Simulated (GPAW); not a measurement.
# Calculated records

```cif
data_rh4o
_symmetry_space_group_name_H-M 'P 1'
_symmetry_Int_Tables_number 1
_cell_length_a 2.6870
_cell_length_b 2.6870
_cell_length_c 24.0594
_cell_angle_alpha 90.000
_cell_angle_beta 90.000
_cell_angle_gamma 60.000
_cell_volume 150.44
loop_
_atom_site_label
_atom_site_type_symbol
_atom_site_fract_x
_atom_site_fract_y
_atom_site_fract_z
_atom_site_occupancy
Rh1 Rh 0.00000 0.00000 0.33251 1
Rh2 Rh 0.33333 0.33333 0.42370 1
Rh3 Rh 0.66667 0.66667 0.51579 1
Rh4 Rh 0.00000 0.00000 0.61283 1
O5 O 0.33333 0.33333 0.66302 1
_calc_subject 'STM contrast on O/Rh(111)'
_calc_method 'GPAW, PAW setups; slab in vacuum (and 1 further level or step)'
_calc_program 'GPAW 26.7.0'
_calc_settings_of_one_run 'mode pw, cutoff 500 eV, PBE, k mesh (13, 13), fermi-dirac smearing, smearing width 0.1 eV, nbands 160, dipole on, probe 5.8 Å, height 4 Å, STM (-0.5, 0.5) V'
_calc_cost '2 runs, 22 min in all on 1 thread of Intel Xeon Platinum 8488C (Sapphire Rapids), shared host (the runs of this entry)'
_calc_notes 'This run has no spin polarisation, although Rh can carry a moment. The images are of Tersoff-Hamann type: an s-wave tip, no tip-sample forces, heights closer than in a microscope. The in-plane lattice was kept as typed, which isn’t the functional’s own and leaves some strain; spin-orbit coupling and temperature are left out.'
_calc_work_function_upper_and_lower_face '6.490 and 5.157 eV'
_calc_dipole_along_the_normal '-0.0457 e Å'
_calc_corrugation_at_minus_0p5_v '0.286 Å as printed, 0.16 Å or less without short-wave noise'
_calc_corrugation_at_0p5_v '0.255 Å as printed, 0.11 Å or less without short-wave noise'
```

[Logs are printed without paths, hosts, clocks, repeated set-up lines and the standing remarks that a program may print on its own settings, such as how far it seeks lower states.]

[Hosts, paths, dates, database ids (printed as entryN), source tags and the programs' standing remarks are cut or masked in the printed files.]
